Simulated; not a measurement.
**Sc/GaN/Zr: the effect of an inserted layer**

What does a monolayer at the interface do to tunnelling in Sc/GaN/Zr? The lower electrode is Sc hcp(0001), the upper one Zr hcp(0001); the barrier is GaN zinc blende(111) (whole bilayers). In the first transport cell, after relaxation, the nearest pair of electrode and barrier is Sc–N at 2.04 Å, along the normal, at the lower face and Zr–Ga at 3.14 Å, at a slant, at the upper one. Added layers are forced onto the same net, whatever their own spacing. All share a net of side 3.32 Å, which strains the lower electrode by +0.0 %, the upper one by +2.8 % and the barrier by +3.2 %, against typed lattice constants near PBE's. The first steps treat the bulk electrodes alone.

Calculated with an electronic-structure code; PBE DFT, plane waves, PAW files, in the first sound run; inputs show where later runs differ.

Report form: the programs' logs are mostly left out.

### 1. Set-up

Symmetry: P6_3/mmc, No. 194, hexagonal system. Conventional cell: a = 3.320 Å, b = 3.320 Å, c = 5.160 Å, α = 90.00°, β = 90.00°, γ = 120.00°. Nearest to Sc lie 12 Sc at 3.21 to 3.32 Å.

Coordinates:

```cif
data_structure
_symmetry_space_group_name_H-M 'P6_3/mmc'
_symmetry_Int_Tables_number 194
_cell_length_a 3.3200
_cell_length_b 3.3200
_cell_length_c 5.1600
_cell_angle_alpha 90.000
_cell_angle_beta 90.000
_cell_angle_gamma 120.000
_cell_volume 49.26
loop_
_atom_site_label
_atom_site_type_symbol
_atom_site_symmetry_multiplicity
_atom_site_Wyckoff_symbol
_atom_site_fract_x
_atom_site_fract_y
_atom_site_fract_z
_atom_site_occupancy
Sc1 Sc 2 d 0.33333 0.66667 0.75000 1
```

### 2. Layer spacing of the electrode, electrode Sc hcp(0001)

The electrode is held to the junction's net and relaxed along the normal; its spacing is used for the ideal lead layers.

input.yaml

```yaml
crystal:
  lattice:
    - [3.32, 0.0, 0.0]
    - [-1.66, 2.8752043406, 0.0]
    - [0.0, 0.0, 5.16]
  atoms:
    - { symbol: Sc, position: [0.0, 0.0, 0.0] }
    - { symbol: Sc, position: [0.3333333333, 0.6666666667, 0.5] }
kpoints:
  mp_grid: { grid: [12, 12, 6] }
scf:
  occupations: { method: fermi_dirac, width: 0.1 }
  max_iter: 150
hamiltonian:
  xc: pbe
relax:
  f_tol: 0.01
  max_steps: 40
  cell: { fix: [a, b, angles] }
```

The run is started by

```bash
dft run input.yaml --threads 4 --pin off --max-ram 12288MiB --backend cpu --events-out ev --progress --plain --runs-dir out
```

Elapsed: 5 s, on 4 threads of Arm Neoverse V2, shared host; peak memory 0.34 GiB.

The steps of the relaxation:

```tsv
step	energy less that of the first step (eV)	largest force component (eV/Å)	pressure (GPa)	volume (Å³)
1	0.0000	0.0000	0.19	49.26
2	-0.0003	0.0000	-0.04	49.48
3*	-0.0003	0.0000	-0.04	49.48
```

Relaxation steps marked * repeat the geometry before them on a plane-wave basis chosen anew for their cell, so energy and pressure can jump there.

Forces are held to the 24 operations that the run works with; a distortion that breaks them can't arise in this run.

```tsv
conventional cell, symmetrised	before	after	change
a (Å)	3.320	3.320	+0.0 %
b (Å)	3.320	3.320	+0.0 %
c (Å)	5.160	5.183	+0.4 %
volume (Å³/atom)	24.63	24.74	+0.4 %
```

The relaxed structure:

```xyz
2
Lattice="3.3200 0.0000 0.0000 -1.6600 2.8752 0.0000 0.0000 0.0000 5.1830" Properties=species:S:1:pos:R:3 pbc="T T T"
Sc    0.0000    0.0000    0.0000
Sc    0.0000    1.9168    2.5915
```

Numbers from this step:

- free energy: -4271.6835 eV
- Fermi energy: 9.214 eV
- pressure: -0.03821 GPa

### 3. The strained electrode, electrode Zr hcp(0001)

System of this step: Zr. The structure is hexagonal, space group P6_3/mmc (No. 194). The conventional cell has a = 3.320 Å, b = 3.320 Å, c = 5.069 Å, α = 90.00°, β = 90.00°, γ = 120.00°. Zr has 12 Zr at 3.18 to 3.32 Å nearest.

input.yaml, the sections that differ from step 2:

```yaml
crystal:
  lattice:
    - [3.32, 0.0, 0.0]
    - [-1.66, 2.8752043406, 0.0]
    - [0.0, 0.0, 5.0691609907]
  atoms:
    - { symbol: Zr, position: [0.0, 0.0, 0.0] }
    - { symbol: Zr, position: [0.3333333333, 0.6666666667, 0.5] }
# kpoints, scf, hamiltonian, relax: as in step 2
```

Elapsed: 1.7 s, on 4 threads; peak memory 0.38 GiB.

Little changed from the start: no atom moved by 0.005 Å and no cell edge by 0.1 %.

Numbers from this step:

* free energy: -8367.6717 eV
* Fermi energy: 13.38 eV
* pressure: -2.697 GPa

### 4. Relaxation, 14 atoms

System of this step: Sc/GaN/Zr. The cell holds 14 atoms: 4 Sc, 3 N, 3 Ga and 4 Zr. Its edges and angles: a = 3.320 Å, b = 3.320 Å, c = 41.916 Å, α = 90.0°, β = 90.0°, γ = 120.0°. Vacuum lies along c.

The starting distances are typed guesses, too rough for a quantity that is exponential in distance. A short slab in vacuum serves: only the barrier and the layers next to it are taken over, and later cells can add or drop layers in the barrier's middle. The dipole correction removes the field that unlike faces would set up across the vacuum.

input.yaml

```yaml
crystal:
  lattice:
    - [3.32, 0.0, 0.0]
    - [-1.66, 2.8752043406, 0.0]
    - [0.0, 0.0, 41.9160643887]
  atoms:
    - { symbol: Sc, position: [0.0, 0.0, 0.1908576131] }
    - { symbol: Sc, position: [0.33333333, 0.66666667, 0.2524091933] }
    - { symbol: Sc, position: [0.0, 0.0, 0.3139607736] }
    - { symbol: Sc, position: [0.33333333, 0.66666667, 0.3755123538] }
    - { symbol: "N", position: [0.33333333, 0.66666667, 0.4342010698] }
    - { symbol: Ga, position: [0.66666667, 0.33333333, 0.4495189814] }
    - { symbol: "N", position: [0.66666667, 0.33333333, 0.4954727163] }
    - { symbol: Ga, position: [0.0, 0.0, 0.5107906279] }
    - { symbol: "N", position: [0.0, 0.0, 0.5567443627] }
    - { symbol: Ga, position: [0.33333333, 0.66666667, 0.5720622743] }
    - { symbol: Zr, position: [0.66666667, 0.33333333, 0.6277383931] }
    - { symbol: Zr, position: [0.33333333, 0.66666667, 0.688206391] }
    - { symbol: Zr, position: [0.66666667, 0.33333333, 0.7486743889] }
    - { symbol: Zr, position: [0.33333333, 0.66666667, 0.8091423869] }
kpoints:
  mp_grid: { grid: [8, 8, 1] }
scf:
  occupations: { method: fermi_dirac, width: 0.1 }
  max_iter: 150
hamiltonian:
  xc: pbe
efield:
  axis: 3
  dipole_correction: true
relax:
  f_tol: 0.04
  max_steps: 60
output:
  forces: true
```

Run time: 40 s. Hardware: 4 threads; peak memory 1.1 GiB; 2.6 min of CPU time.

Step by step:

```tsv
step	energy less that of the first step (eV)	largest force component (eV/Å)
1	0.0000	1.9140
2	-0.6192	0.8106
3	-0.7000	1.1067
4	-0.7464	0.1903
5	-0.7496	0.0301
6	-0.7496	0.0302
```

Forces are held to the 6 operations that the run works with; a distortion that breaks them can't arise in this run.

The atoms that moved most (Å):

```tsv
atom	dx	dy	dz	length
Sc1	0.000	0.000	0.272	0.272
Sc4	0.000	0.000	0.215	0.215
Ga6	0.000	0.000	-0.212	0.212
N5	0.000	0.000	-0.208	0.208
Sc3	0.000	0.000	0.199	0.199
Sc2	0.000	0.000	0.197	0.197
N7	0.000	0.000	-0.185	0.185
Ga8	0.000	0.000	-0.185	0.185
```

This step gave:

* free energy: -37780.3913 eV
* Fermi energy: 6.164 eV

The largest force component on a free atom ends at 0.030 eV/Å. At one or more of this run's solves the program warned of density in the dipole ramp over its bound, where dipole, forces and levels can be off.

### 5. The open system: T(E), inserted clean, atomic planes in the barrier 6

This step: PBE DFT, plane waves, PAW files; ballistic transmission by layer matching between semi-infinite leads.

System of this step: Sc/GaN/Zr. The cell holds 28 atoms: 11 Sc, 3 N, 3 Ga and 11 Zr. Cell: a = 3.320 Å, b = 3.320 Å, c = 75.622 Å, α = 90.0°, β = 90.0°, γ = 120.0°. Regions: left electrode, 11 atoms (11 Sc); barrier, 6 atoms (3 N and 3 Ga); right electrode, 11 atoms (11 Zr). Vacuum lies along c.

The relaxed core is set between ideal electrode layers (this cell holds 6 atomic planes between the electrodes; where that differs from the relaxed slab, whole periods were copied in or cut out without a new relaxation), which the solver continues as semi-infinite leads. A wide energy window on a coarse mesh (12×12) shows where the Fermi level lies against the barrier's bands; the projected density of states shows how far the metals' states reach in.

input.yaml

```yaml
crystal:
  lattice:
    - [3.32, 0.0, 0.0]
    - [-1.66, 2.8752043406, 0.0]
    - [0.0, 0.0, 75.6221840028]
  atoms:
    - { symbol: Sc, position: [0.33333333, 0.66666667, 0.0925654303] }
    - { symbol: Sc, position: [0.0, 0.0, 0.1268347918] }
    - { symbol: Sc, position: [0.33333333, 0.66666667, 0.1611041534] }
    - { symbol: Sc, position: [0.0, 0.0, 0.1953735149] }
    - { symbol: Sc, position: [0.33333333, 0.66666667, 0.2296428764] }
    - { symbol: Sc, position: [0.0, 0.0, 0.263912238] }
    - { symbol: Sc, position: [0.33333333, 0.66666667, 0.2981815995] }
    - { symbol: Sc, position: [0.0, 0.0, 0.3324509611] }
    - { symbol: Sc, position: [0.33333333, 0.66666667, 0.3667203226] }
    - { symbol: Sc, position: [0.0, 0.0, 0.4009896841] }
    - { symbol: Sc, position: [0.33333333, 0.66666667, 0.4353206988] }
    - { symbol: "N", position: [0.33333333, 0.66666667, 0.4622612938] }
    - { symbol: Ga, position: [0.66666667, 0.33333333, 0.4706993168] }
    - { symbol: "N", position: [0.66666667, 0.33333333, 0.4965234323] }
    - { symbol: Ga, position: [0.0, 0.0, 0.5050156213] }
    - { symbol: "N", position: [0.0, 0.0, 0.5308835503] }
    - { symbol: Ga, position: [0.33333333, 0.66666667, 0.5405231748] }
    - { symbol: Zr, position: [0.66666667, 0.33333333, 0.573333198] }
    - { symbol: Zr, position: [0.33333333, 0.66666667, 0.6057873116] }
    - { symbol: Zr, position: [0.66666667, 0.33333333, 0.6393036736] }
    - { symbol: Zr, position: [0.33333333, 0.66666667, 0.6728200356] }
    - { symbol: Zr, position: [0.66666667, 0.33333333, 0.7063363976] }
    - { symbol: Zr, position: [0.33333333, 0.66666667, 0.7398527597] }
    - { symbol: Zr, position: [0.66666667, 0.33333333, 0.7733691217] }
    - { symbol: Zr, position: [0.33333333, 0.66666667, 0.8068854837] }
    - { symbol: Zr, position: [0.66666667, 0.33333333, 0.8404018457] }
    - { symbol: Zr, position: [0.33333333, 0.66666667, 0.8739182077] }
    - { symbol: Zr, position: [0.66666667, 0.33333333, 0.9074345697] }
kpoints:
  mp_grid: { grid: [12, 12, 1] }
scf:
  occupations: { method: fermi_dirac, width: 0.1 }
  max_iter: 150
hamiltonian:
  xc: pbe
output:
  transmission:
    kmesh: [12, 12]
    e_range: [-3, 3]
    de: 0.1
    leads: [[4, 6], [22, 24]]
  dos: { projected: true, e_range: [-6, 5], de: 0.05 }
  write_potential: true
  write_density: true
  volumetric_format: npy
```

Elapsed: 4.8 min, on 4 threads; peak memory 4.3 GiB; 17 min of CPU time.

This run has no spin polarisation although its electron count is odd.

This step gave:

- free energy: -82018.0777 eV
- Fermi energy: 8.871 eV
- level to which the leads are filled: 0 eV from the Fermi level
- transmission at the Fermi level (a spin, zone mean): 0.001036
- channels of the lower lead: 1.417
- channels of the upper lead: 0.7778
- potential step in the lower lead: 4.7 meV
- potential step in the upper lead: 22.9 meV

One spin. Table of transmission, zone mean by energy, zero at the Fermi level:

energy (eV), transmission, zone mean and a bar:
```
    -3.00      0.121 ################
    -2.90      0.219 #############################
    -2.80      0.144 ###################
    -2.60      0.166 ######################
    -2.50      0.205 ###########################
    -2.40      0.181 ########################
    -2.20      0.175 #######################
    -2.10      0.226 ##############################
    -2.00      0.133 ##################
    -1.80      0.022 ###
    -1.60      0.003 
    -1.30      0.013 ##
    -1.10      0.028 ####
    -0.90      0.015 ##
    -0.70      0.001 
    -0.50      0.002 
    -0.30      0.000 
    -0.10      0.001 
     0.00      0.001 
     0.10      0.001 
     0.30      0.002 
     0.50      0.002 
     0.70      0.002 
     0.90      0.002 
     1.10      0.033 ####
     1.30      0.019 ##
     1.60      0.038 #####
     1.80      0.132 ##################
     2.00      0.009 #
     2.20      0.011 #
     2.40      0.015 ##
     2.60      0.005 #
     2.80      0.028 ####
     3.00      0.026 ###
```

One spin. The open channels, zone mean by energy, zero at the Fermi level:

```tsv
energy (eV)	lower lead	upper lead
-3.00	0.424	0.424
-2.80	0.424	0.875
-2.60	0.507	0.792
-2.40	0.590	0.917
-2.20	0.590	0.792
-2.00	0.632	1.01
-1.80	0.757	0.826
-1.60	0.854	0.785
-1.30	0.812	0.910
-1.10	0.854	1.10
-0.90	0.833	1.69
-0.70	0.569	1.69
-0.50	0.604	1.27
-0.30	1.07	0.167
-0.10	1.33	0.625
0.00	1.42	0.778
0.10	1.33	0.819
0.30	0.653	1.25
0.50	0.486	1.33
0.70	0.660	1.40
0.90	0.868	1.30
1.10	1.26	1.11
1.30	1.32	1.49
1.60	0.812	1
1.80	1.10	1.03
2.00	0.993	1.09
2.20	1.03	1.01
2.40	1.01	1.09
2.60	1.09	1.09
2.80	1.17	1.30
3.00	1.17	1.26
```

Transmission over k1 and k2. At 0.0000 eV from the Fermi level.

Ten even steps from '_' (0.00 × 1e-3) to '@' (5.49 × 1e-3):
```
________________%%****%%
@@______________@@**__**
--________________--****
@@__________________@@%%
________________________
________________________
________________________
@@%%@@__________________
--****--________________
@@**__**@@______________
__%%****%%______________
____@@--@@______@@--@@__
```
Columns: k1 (b1) from -0.5 to 0.417; rows upwards: k2 (b2) from -0.5 to 0.417.

Open channels of the lower lead over k1 and k2. At 0.0000 eV from the Fermi level.

Ten even steps from '_' (0.00) to '@' (2.00):
```
@@@@@@@@@@@@@@@@@@@@@@@@
@@@@++++++++++@@@@@@__@@
@@@@++++++++++++@@@@@@@@
@@@@++++______++++@@@@@@
@@@@++++________++++@@@@
@@@@++++__________++++@@
@@@@@@++++________++++@@
@@@@@@@@++++______++++@@
@@@@@@@@@@++++++++++++@@
@@@@__@@@@@@++++++++++@@
@@@@@@@@@@@@@@@@@@@@@@@@
@@@@@@@@@@@@@@@@@@@@@@@@
```
Columns: k1 (b1) from -0.5 to 0.417; rows upwards: k2 (b2) from -0.5 to 0.417.

Open channels of the upper lead over k1 and k2. At 0.0000 eV from the Fermi level.

Ten even steps from '0' (0.00) to '9' (3.00):
```
000000006666
600000006666
600000000666
600039300066
000096690000
000036063000
000009669000
666000393000
666600000000
666660000000
066660000000
006660006660
```
Columns: k1 (b1) from -0.5 to 0.417; rows upwards: k2 (b2) from -0.5 to 0.417.

Projected DOS an atom over height of the atomic layer and energy from the Fermi level. Layers: Sc Sc Sc Sc Sc Sc Sc Sc Sc Sc Sc N Ga N Ga N Ga Zr Zr Zr Zr Zr Zr Zr Zr Zr Zr Zr; projections on atoms miss part of the total, and the computed bands can run out at the top of the range; a column is the mean of 2 neighbouring layers, the last of those left over.

Ten even steps from '_' (0.00 states/eV) to '@' (2.26 states/eV), each cell a mean:
```
@@++******::____::**######%%
@@%%####%%--____..--------**
########**::__..====------++
==++++++++::____--**%%%%%%**
==========::____--**++++**##
====----==..__..==++++++==++
----------..__..::========--
::::::--::::....::**++++****
::..::....::::::--******++++
..........::::::--++++++====
..........==--::..========--
..........--::::..::::::::..
__..__..__--::--............
__________------............
__________----::..__________
__________......____________
__________..::..____________
__________----..____________
____________________________
____________________________
____________......__________
____________________________
```
Columns: height of the atomic layer (Å) from 8.3 to 67.3 (not evenly spaced); rows upwards: energy from the Fermi level (eV) from -6 to 0.35.

At the Fermi level the transmission is 0.0010, as a zone mean for one spin on this coarse mesh. At the Fermi level the layers of this cell's barrier hold from 0.022 to 0.089 states an eV and atom. In the worse lead the potential repeats within 23 meV, which the program lets pass.

### 6. Conductance, inserted clean, atomic planes in the barrier 6

The conductance needs T(E) within ten thermal energies of the Fermi level, on steps under 1.5 kT, and a finer mesh (30×30), since the current can rest on few wavevectors.

input.yaml: that of step 5 with these lines changed.

```diff
@@ -43,9 +43,5 @@
   transmission:
-    kmesh: [12, 12]
-    e_range: [-3, 3]
-    de: 0.1
+    kmesh: [30, 30]
+    e_range: [-0.26, 0.27]
+    de: 0.0375
     leads: [[4, 6], [22, 24]]
-  dos: { projected: true, e_range: [-6, 5], de: 0.05 }
-  write_potential: true
-  write_density: true
-  volumetric_format: npy
```

The job ended after 8.2 min (4 threads; peak memory 3.7 GiB).

Numbers from this step:

One spin. Table of transmission, zone mean by energy, zero at the Fermi level:

```tsv
energy (eV)	transmission, zone mean
-0.260	1.3e-4
-0.223	2.1e-4
-0.185	4.2e-4
-0.147	4.3e-4
-0.110	6.3e-4
-0.072	6.3e-4
-0.035	7.5e-4
0.003	7.5e-4
0.040	8.0e-4
0.077	0.00101
0.115	0.00119
0.152	0.00133
0.190	0.00184
0.228	0.00178
0.265	0.00169
```

One spin. The open channels, zone mean by energy, zero at the Fermi level:

```tsv
energy (eV)	lower lead	upper lead
-0.260	1.12	0.307
-0.223	1.15	0.38
-0.185	1.23	0.447
-0.147	1.26	0.493
-0.110	1.32	0.527
-0.072	1.39	0.587
-0.035	1.39	0.644
0.003	1.43	0.644
0.040	1.43	0.671
0.077	1.44	0.751
0.115	1.37	0.784
0.152	1.09	0.878
0.190	0.76	1.07
0.228	0.653	1.09
0.265	0.591	1.06
```

Transmission over k1 and k2. At 0.0025 eV from the Fermi level.

Values in units of 1e-3, 12 rows by 16 columns, each cell a mean:
```
0.0 0.0 0.0 0.2 0.6 0.3 0.0 0.0 0.0 0.0 1.6 4.1 4.0 3.9 3.2 0.5
1.2 0.0 0.0 0.0 0.0 0.0 0.0 0.0 0.0 0.0 1.7 4.0 2.2 0.7 2.4 3.8
1.9 0.1 0.0 0.0 0.0 0.0 0.0 0.0 0.0 0.0 0.0 1.9 3.7 2.5 2.4 4.3
2.6 0.1 0.0 0.0 0.0 0.0 0.0 0.0 0.0 0.0 0.0 0.1 1.2 3.6 4.2 4.3
0.0 0.0 0.0 0.0 0.0 0.0 0.0 0.0 0.0 0.0 0.0 0.0 0.0 0.0 0.0 0.0
0.0 0.0 0.0 0.0 0.0 0.0 0.0 0.0 0.0 0.0 0.0 0.0 0.0 0.0 0.0 0.0
0.0 0.0 0.0 0.0 0.0 0.0 0.0 0.0 0.0 0.0 0.0 0.0 0.0 0.0 0.0 0.0
2.1 2.0 2.0 0.4 0.0 0.0 0.0 0.0 0.0 0.0 0.0 0.0 0.0 0.0 0.0 0.0
3.3 3.8 3.3 3.5 1.3 0.1 0.0 0.0 0.0 0.0 0.0 0.0 0.0 0.0 0.0 0.9
4.0 3.8 0.8 2.3 3.6 2.2 0.0 0.0 0.0 0.0 0.0 0.0 0.0 0.0 0.0 0.2
0.9 3.6 2.5 2.3 3.2 4.0 0.0 0.0 0.0 0.0 0.0 0.0 0.0 0.0 0.0 0.0
0.0 0.4 3.1 3.9 3.4 3.9 0.0 0.0 0.0 0.0 0.7 1.9 1.6 1.6 0.0 0.0
```
Columns: k1 (b1) from -0.5 to 0.467; rows upwards: k2 (b2) from -0.5 to 0.467.

G = 6.3e11 S/m² (1/G = 1.58 Ω µm²). The largest error estimate is 15 %, from the leads' distance from neutrality. In the worse lead the potential repeats within 23 meV, which the program lets pass, though it still puts 13 % of error on the junction's conductance through them. By hand, Landauer's formula with T at one energy: G = (e²/h) ΣT / A = 3.874e-5 S × 0.00150 / 9.546 Å² = 6.1e11 S/m², with T summed over both spins. The printed value averages T over the Fermi window and is 1.0 times this.

(Continued in part 2 of 3.)

[Logs are printed without paths, hosts, clocks, repeated set-up lines and the standing remarks that a program may print on its own settings, such as how far it seeks lower states.]

[Hosts, paths, dates, database ids (printed as entryN), source tags and the programs' standing remarks are cut or masked in the printed files.]
